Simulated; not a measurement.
# RbH (model cell, started as layered BN type): from the cell to its phonons, part 2 of 2

The cell of RbH (model cell, started as layered BN type) is at rest. What are its phonons? After the zone centre comes a 3×3×2 q mesh on a 6×6×4 k mesh.

DFT PBEsol, scalar-relativistic, plane waves, PAW; PAW set soft_1.

So far. Step 2 (Linear response at the zone centre): Before it was imposed, the acoustic sum rule was missed by 1.3e-4 eV/Å² and the charge sum rule by 0.0021 e. Small misses are needed for a sound result but don't prove that mesh and cutoff are converged. The lowest optical mode is real, 54.7 cm⁻¹.

The structure was built from a prototype and need not be the compound's stable phase.

## Step 3: Response at finite wavevector

Stability and thermal properties need the whole zone. Linear response on a 3×3×2 q mesh gives force constants as far as a supercell of that size would, and the tensors from the zone-centre run are typed in so that the long-range dipole term is interpolated apart.

File input.yaml:

```yaml
crystal:
  lattice:
    - [4.9551563078, 0.0, 0.0]
    - [-2.4775781539, 4.2912912423, 0.0]
    - [0.0, 0.0, 5.8887922769]
  atoms:
    - { symbol: Rb, position: [0.3333333333, 0.6666666667, 0.25] }
    - { symbol: Rb, position: [0.6666666667, 0.3333333333, 0.75] }
    - { symbol: H, position: [0.6666666667, 0.3333333333, 0.25] }
    - { symbol: H, position: [0.3333333333, 0.6666666667, 0.75] }
kpoints:
  mp_grid: { grid: [6, 6, 4] }
hamiltonian:
  xc: pbesol
  pseudopotentials: { kind: paw, paw: { folder: soft_1 }, xc_functional: pbe }
scf:
  occupations: { method: fixed }
output:
  eigenvalues: true
phonons:
  method: dfpt
  qmesh: [3, 3, 2]
  temperatures: { t_max: 1000, t_step: 50 }
  qpath:
    path:
      - [[0.0, 0.0, 0.0], [0.5, 0.0, 0.0], [0.33333333, 0.33333333, 0.0], [0.0, 0.0, 0.0], [0.0, 0.0, 0.5], [0.5, 0.0, 0.5], [0.33333333, 0.33333333, 0.5], [0.0, 0.0, 0.5]]
      - [[0.5, 0.0, 0.5], [0.5, 0.0, 0.0]]
      - [[0.33333333, 0.33333333, 0.5], [0.33333333, 0.33333333, 0.0]]
    npoints: 10
  non_analytic_term:
    high_frequency_dielectric_tensor: [[2.5013, 0.0, 0.0], [0.0, 2.5013, 0.0], [0.0, 0.0, 2.61]]
    born_effective_charges:
      - { species: Rb, tensor: [[0.919, 0.0, 0.0], [0.0, 0.919, 0.0], [0.0, 0.0, 1.0309]] }
      - { species: Rb, tensor: [[0.919, 0.0, 0.0], [0.0, 0.919, 0.0], [0.0, 0.0, 1.0309]] }
      - { species: H, tensor: [[-0.919, 0.0, 0.0], [0.0, -0.919, 0.0], [0.0, 0.0, -1.0309]] }
      - { species: H, tensor: [[-0.919, 0.0, 0.0], [0.0, -0.919, 0.0], [0.0, 0.0, -1.0309]] }
    source: "zone-centre run at this cell"
```

Command:

```bash
$ dft run input.yaml --threads 4 --pin off --max-ram 10240MiB --backend cpu --events-out ev --progress --plain --runs-dir out
```

Numbers of over 12 decimals in the logs are rounded to 6 here.

The program printed:

```text
Warning: phonons: the dynamical matrix that this run interpolates holds no multipole term above the dipole-dipole one, and a site of this crystal is no centre of inversion, so its interpolated transverse optical and acoustic branches and sound speeds can stay off near Gamma, and the density of states and the thermodynamics with them. What a run solves at a wave vector of phonons.qpoints, Gamma apart, where the deck admits one, is free of this, and under fd what a larger phonons.supercell samples
[...]
Crystal: 4 atoms, lattice volume = 125.219 Å³
Basis set: ecut = 420 eV, 2449 PW (Γ), exchange–correlation on 72×72×80 points (8 copies of the dense FFT grid, shifted against one another)
Bands: 14, of which v1, the nominal top of the filled ones, is band 10 counted from 1 (9 counted from 0)
Symmetry: 24 space group operations
k-points: 21 of 144
[...]
SCF iter   1: F=—  HF=-6466.862162 eV  |F-HF|=—  |Δ(HF+E_count)|=         —  Δρ=3.71e-2  dr2=3.03e0  ethr=3.10e-3  ⟨swp⟩=5.2  Hψ=1416  notcnv=0  defer=38
[...]
SCF iter   9: F=-6465.836228 eV  HF=-6465.836228 eV  |F-HF|=4.09e-11  |Δ(HF+E_count)|=   7.50e-9  Δρ=7.01e-8  dr2=8.92e-12  ethr=1.00e-12  ⟨swp⟩=9.3  Hψ=2438  notcnv=0
SCF 1 converged in 9 iterations: F = -6465.836228 eV  dr2 = 8.92e-12
[...]
NSCF: frozen V_eff on 21 k-points
[...]
DFPT response loops at q = (0, 0, 0) (fractional): preconditioner auto → none (the input reference at scf.mixing.eps_inf says where Resta's filter doesn't serve); β = 0.50; Broyden in place of MSR1
[...]
SCF converged after 9 iterations
Free energy (F): -6465.836228 eV
[...]
Internal energy: -6465.836228 eV  (E = F + TS)
E sigma→0 (E₀):  -6465.836228 eV
Fermi energy:    1.400556 eV
[...]
--- Band table (eV; the first three rows and the last of 21) ---
  k-point 0: bands = [... 6 lower, -8.6125, -8.4909, -0.2457, 0.8568, 6.4309, 6.9736, 6.9736, 7.0326]
  k-point 1: bands = [... 6 lower, -8.6356, -8.5779, 0.0593, 0.8921, 6.4018, 6.4575, 6.7618, 6.7618]
  k-point 2: bands = [... 6 lower, -8.6913, -8.6913, 0.6541, 0.6541, 6.1559, 6.1559, 6.8052, 6.8052]
  k-point 20: bands = [... 6 lower, -8.5334, -8.5334, 1.4006, 1.4006, 5.3829, 5.3829, 5.5112, 5.5112]
--- Phonons (Γ-DFPT): 4 representative perturbations + reference (Σ response iterations 12) ---
  ASR residual: 7.885e-5 → 0.000e0 eV/Å²; symmetrization residual: 3.502e-7 eV/Å²
  ASR residual per site (eV/Å²): 7.88e-5 7.88e-5 1.20e-5 1.20e-5
[...]
--- Phonons (arbitrary-q DFPT): 6 irreducible q on the 3×3×2 mesh ---
  q = [0.0000, 0.0000, 0.0000] (star 1, of the zone-centre solve; hermiticity 4.55e-7, symmetrization 6.59e-14): -0.00 -0.00 0.00 54.73 54.73 86.40 440.92 513.04 513.04 524.05 524.05 568.14
  q = [0.0000, 0.0000, -0.5000] (star 1, 4 solved perturbations in 120 linear systems a pass and spin channel, the states on 39 of 144 k-point pairs; hermiticity 3.53e-7, symmetrization 1.11e-7): 40.80 40.80 40.80 40.80 73.04 73.04 522.86 522.86 522.86 522.86 671.01 671.01
  q = [0.0000, 0.3333, 0.0000] (star 6, 6 solved perturbations on 63 of 144 k-point pairs; hermiticity 3.32e-7, symmetrization 1.04e-13): 17.53 40.61 56.04 65.56 75.90 76.25 469.83 482.75 535.26 540.47 595.72 692.15
[...]
sum rule: each row above includes the acoustic sum rule's correction from the zone centre's row sums; it moved no ω² by more than (1.80 cm⁻¹)²
  mesh force constants: q→R imaginary residual 1.27e-16; ASR residual 7.885e-5 → 0.000e0 eV/Å²; symmetrization residual 2.442e-15 eV/Å²
  interpolated dispersion: 94 rows × 12 modes
  density of states and harmonic sums: on the 15×15×12 q-mesh, interpolated from the force constants of a 3×3×2 supercell (with the dipole–dipole term of supplied tensors)
  largest difference from the sums on the solved wave vectors: F 4.32e-2 eV, S 5.77e-5 and C_V 1.40e-5 eV/K
  zero-point energy: 0.231772 eV/cell   skipped modes (ω ≤ 0): 3   left out of the sums: 9.26e-5 of the cell's modes: C_V's classical limit lies that fraction below 3 k_B per atom; for a crystal, a wire or a layer, F and S can be off by more, and a phonons.interpolated_qmesh denser along its periods is the remedy for the sampling
```

Wall time 39 s (4 threads of Intel Xeon Platinum 8488C (Sapphire Rapids), shared host); peak memory 0.75 GiB.

Numbers from this step:

```yaml
sum_rule_residual_before_enforcement: 7.88e-5 eV/Å²
lowest_frequency_on_the_path: 0 cm⁻¹
highest_frequency_on_the_path_or_at_a_solved_wavevector: 727.7 cm⁻¹
mean_frequency: 311.6 cm⁻¹
debye_temperature_second_moment: 752 K
logarithmic_mean_frequency: 176.7 cm⁻¹
lowest_mode_on_the_q_mesh_acoustic_modes_at_gamma_apart: 17.53 cm⁻¹
zero_point_energy_per_atom: 57.94 meV
heat_capacity_at_300_k: 19.41 J/(mol atoms K)
vibrational_entropy_at_300_k: 32.35 J/(mol atoms K)
edges_of_the_widest_gap_between_branches_on_path_and_mesh: 88.2, 440.9 cm⁻¹
```

Frequencies (cm⁻¹) solved at each irreducible wavevector; negative means imaginary. Frequencies by wavevector, by row:

```
q in reciprocal lattice units  star  mode 1  mode 2  mode 3  mode 4  mode 10  mode 11  mode 12
                        0 0 0     1       0       0       0    54.7      524      524    568.1
                     0 0 -0.5     1    40.8    40.8    40.8    40.8    522.9      671      671
                   0 0.3333 0     6    17.5    40.6      56    65.6    540.5    595.7    692.1
                0 0.3333 -0.5     6    50.5    50.5    53.7    53.7    514.4    695.8    695.8
              0.3333 0.3333 0     2    41.6    60.8    60.8    68.3    596.1    620.2    620.2
           0.3333 0.3333 -0.5     2    50.7    50.7    71.1    71.1    548.1    683.5    683.5
```

Interpolated from a 3×3×2 q mesh, with the LO-TO term (at Γ the limit along the path; where Γ stands inside the path, tables give the limit on arrival). The phonon branches at the labelled points (cm⁻¹):

```csv
point,branch 1,branch 2,branch 3,branch 4,branch 9,branch 10,branch 11,branch 12
Γ,0,0,0,55,524,524,568,728
halfway,14,32,45,61,529,551,570,707
M,21,51,66,70,524,543,635,664
halfway,33,54,66,67,519,562,627,649
K,42,61,61,68,505,596,620,620
halfway,22,36,47,68,530,546,579,697
Γ,0,0,0,55,524,524,568,728
halfway,23,23,43,51,525,525,605,709
A,41,41,41,41,523,523,671,671
halfway,47,47,52,52,518,518,689,689
L,54,54,55,55,511,511,701,701
halfway,51,51,64,64,534,534,692,692
H,51,51,71,71,548,548,684,684
halfway,50,50,54,54,526,526,690,690
A,41,41,41,41,523,523,671,671
jump to L,54,54,55,55,511,511,701,701
halfway,35,50,63,66,521,535,666,684
M,21,51,66,70,524,543,635,664
jump to H,51,51,71,71,548,548,684,684
halfway,54,54,54,78,507,582,652,652
K,42,61,61,68,505,596,620,620
```

Tetrahedra on a 15×15×12 mesh, mean over bins of 10 cm-1. Interpolated from a 3×3×2 q mesh. Phonon density of states against wavenumber; read off at these points:

wavenumber (cm⁻¹), phonon density of states (1/cm⁻¹/cell) and a bar:
```
        5      0.001 
       25      0.029 #######
       45      0.091 #######################
       55      0.120 ##############################
       65      0.116 #############################
       85      0.103 ##########################
      105      0.000 
      125      0.000 
      145      0.000 
      165      0.000 
      185      0.000 
      195      0.000 
      215      0.000 
      235      0.000 
      255      0.000 
      275      0.000 
      295      0.000 
      315      0.000 
      335      0.000 
      355      0.000 
      375      0.000 
      395      0.000 
      415      0.000 
      435      0.000 
      455      0.003 #
      475      0.018 ####
      495      0.060 ###############
      515      0.051 #############
      525      0.083 #####################
      535      0.040 ##########
      545      0.026 #######
      565      0.008 ##
      585      0.005 #
      605      0.006 #
      625      0.011 ###
      645      0.011 ###
      665      0.016 ####
      685      0.028 #######
      695      0.033 ########
      705      0.021 #####
      725      0.001
```

Phonopy on the run's constants, 13x13x9 mesh, Gaussian sigma 5.5 cm-1. Interpolated from a 3×3×2 q mesh. Table of partial phonon density of states by wavenumber; read off at these points; values in 1/cm⁻¹/cell:

```csv
wavenumber (cm⁻¹),H,Rb
0.0,1.1e-5,8.0e-4
20.0,2.0e-4,0.0199
40.0,4.1e-4,0.0664
60.0,3.3e-4,0.116
80.0,1.1e-4,0.0986
100.0,0,0.00178
120.0,0,0
140.0,0,0
160.0,0,0
180.0,0,0
200.0,0,0
220.0,0,0
240.0,0,0
260.0,0,0
280.0,0,0
300.0,0,0
320.0,0,0
340.0,0,0
360.0,0,0
380.0,0,0
400.0,0,0
420.0,0,0
440.0,5.9e-4,1.0e-5
460.0,0.00480,4.1e-5
480.0,0.0280,1.9e-4
500.0,0.0556,2.5e-4
520.0,0.0687,2.8e-4
540.0,0.0330,7.2e-5
560.0,0.00961,1.0e-5
580.0,0.00630,0
600.0,0.00528,0
620.0,0.00892,5.2e-6
640.0,0.0107,1.0e-5
660.0,0.0132,1.8e-5
680.0,0.0228,4.0e-5
694.7,0.0308,8.0e-5
700.0,0.0281,1.0e-4
720.0,0.00507,4.5e-5
740.0,1.8e-5,0
```

Harmonic thermodynamic functions per atom, from the density of states. Interpolated from a 3×3×2 q mesh. Thermodynamic functions, by row:

| T (K) | F_vib (meV/atom) | S (J/mol-atom/K) | C_V (J/mol-atom/K) |
| --- | --- | --- | --- |
| 0 | 57.94 | 0 | 0 |
| 50 | 56.33 | 8.051 | 9.741 |
| 100 | 50.03 | 15.65 | 12.01 |
| 200 | 28.56 | 25.15 | 16.06 |
| 300 | -1.37 | 32.35 | 19.41 |
| 400 | -38.05 | 38.23 | 21.36 |
| 500 | -80.28 | 43.13 | 22.48 |
| 600 | -127.2 | 47.29 | 23.16 |
| 700 | -178.1 | 50.9 | 23.6 |
| 800 | -232.6 | 54.07 | 23.9 |
| 900 | -290.1 | 56.9 | 24.11 |
| 1000 | -350.4 | 59.45 | 24.26 |

Harmonic mean-square displacement, third of the trace. Interpolated from a 3×3×2 q mesh. Mean square displacements, by row:

```csv
T (K),Rb1 U_eq (Å²),Rb2 U_eq (Å²),H3 U_eq (Å²),H4 U_eq (Å²)
0,0.00383,0.00383,0.03165,0.03165
100,0.01434,0.01434,0.03852,0.03852
300,0.04178,0.04178,0.05981,0.05981
600,0.08332,0.08332,0.1022,0.1022
```

Symmetry leaves 6 wavevectors to solve. The lowest mode among them, the acoustic zeros apart, lies at q = (0, 0.333, 0) and is real, 17.5 cm⁻¹.

## Step 4: Isotope substitution

An isotope changes the mass and not the force constants, so no new electronic calculation is needed; the shifts show which modes move this element.

The same force constants with the mass of H changed from 1.008 to 2.014 u (phonopy, no LO-TO term). Both lists are sorted by frequency; levels can cross, so a row need not hold one and the same mode. Modes under 3 cm⁻¹ are left out. Isotope shifts, by row, the first 40 of 45 rows:

```csv
q,rank,natural mass (cm⁻¹),changed mass (cm⁻¹)
0 0 0,4,54.73,54.59
0 0 0,5,54.73,54.59
0 0 0,6,86.4,86.39
0 0 0,7,440.9,313.7
0 0 0,8,513,365.1
0 0 0,9,513,365.1
0 0 0,10,524,371.7
0 0 0,11,524,371.7
0 0 0,12,568.1,402
0 0 -0.5,1,40.8,40.64
0 0 -0.5,2,40.8,40.64
0 0 -0.5,3,40.8,40.64
0 0 -0.5,4,40.8,40.64
0 0 -0.5,5,73.04,72.92
0 0 -0.5,6,73.04,72.92
0 0 -0.5,7,522.9,371.3
0 0 -0.5,8,522.9,371.3
0 0 -0.5,9,522.9,371.3
0 0 -0.5,10,522.9,371.3
0 0 -0.5,11,671,475.5
0 0 -0.5,12,671,475.5
0 0.3333 0,1,17.53,17.43
0 0.3333 0,2,40.61,40.47
0 0.3333 0,3,56.04,55.89
0 0.3333 0,4,65.56,65.45
0 0.3333 0,5,75.9,75.86
0 0.3333 0,6,76.25,76.21
0 0.3333 0,7,469.8,333.5
0 0.3333 0,8,482.8,343.4
0 0.3333 0,9,535.3,379.3
0 0.3333 0,10,540.5,382.6
0 0.3333 0,11,595.7,421.6
0 0.3333 0,12,692.1,491.1
0 0.3333 -0.5,1,50.55,50.4
0 0.3333 -0.5,2,50.55,50.4
0 0.3333 -0.5,3,53.7,53.67
0 0.3333 -0.5,4,53.7,53.67
0 0.3333 -0.5,5,81.7,81.63
0 0.3333 -0.5,6,81.7,81.63
0 0.3333 -0.5,7,511.2,361.9
```

A mode of this element alone would shift by -29.26 %. The highest zone-centre frequency without the field goes from 568.1 to 402.0 cm⁻¹ (-29.2 %). The product of the frequency ratios over all optical modes at Γ is 0.128; the product rule, (m/m′)^(3k/2) (M′/M)^(3/2) with k = 2 such atoms and M the mass of the cell, gives 0.128.

## Step 5: Summary of results

```
space group (within 0.01 Å)                             : P6_3/mmc
volume per atom                                         : 31.3 Å³
gap on the k-mesh                                       : 3.15 eV
highest optical mode at the zone centre (no LO-TO term) : 568 cm⁻¹
top of the zone-centre spectrum with the field          : 728 cm⁻¹
lowest optical zone-centre mode                         : 54.7 cm⁻¹
mean high-frequency dielectric constant                 : 2.54
mean static dielectric constant                         : 5.66
largest Born charge (third of the trace)                : 0.956 e
lowest mode on the q mesh (acoustic modes at Γ apart)   : 17.5 cm⁻¹
highest frequency on the path or at a solved wavevector : 728 cm⁻¹
zero-point energy per atom                              : 57.9 meV
heat capacity at 300 K                                  : 19.4 J/(mol atoms K)
vibrational entropy at 300 K                            : 32.4 J/(mol atoms K)
Debye temperature (second moment)                       : 752 K
imaginary modes on the 3×3×2 q mesh                     : none
```

What this shows: The structure is a minimum as far as tested: no mode is imaginary at the 6 irreducible wavevectors of the 3×3×2 mesh, and the softest away from the acoustic zeros lies at 18 cm⁻¹. Without the field, the optical modes at Γ span 55 to 568 cm⁻¹. The highest mode in this list at Γ, 568.1 cm⁻¹, is mostly motion of H (100 % of the kinetic energy). With the macroscopic field of the longitudinal modes the top of the zone-centre spectrum lies at 728 cm⁻¹, against 568 cm⁻¹ without it. Lattice motion raises the mean dielectric constant from 2.538 to 5.663. The strongest infrared line is at 513 cm⁻¹. Averaged over orientations, the strongest Raman line at 532 nm and 300 K is at 524 cm⁻¹. On the path and the mesh, the widest gap between branches runs from 88 to 441 cm⁻¹. The program warns that the interpolation holds no quadrupole term, so branches close to Γ can be off in this crystal. The PAW files were made for PBE and serve the other functionals too. The starting cell was built on a prototype and not taken from a measurement, so the phase need not exist. These are harmonic frequencies at zero temperature: anharmonic shifts, linewidths and thermal expansion are left out.

[Logs are printed without paths, hosts, clocks, repeated set-up lines and the standing remarks that a program may print on its own settings, such as how far it seeks lower states.]

[Hosts, paths, dates, database ids (printed as entryN), source tags and the programs' standing remarks are cut or masked in the printed files.]
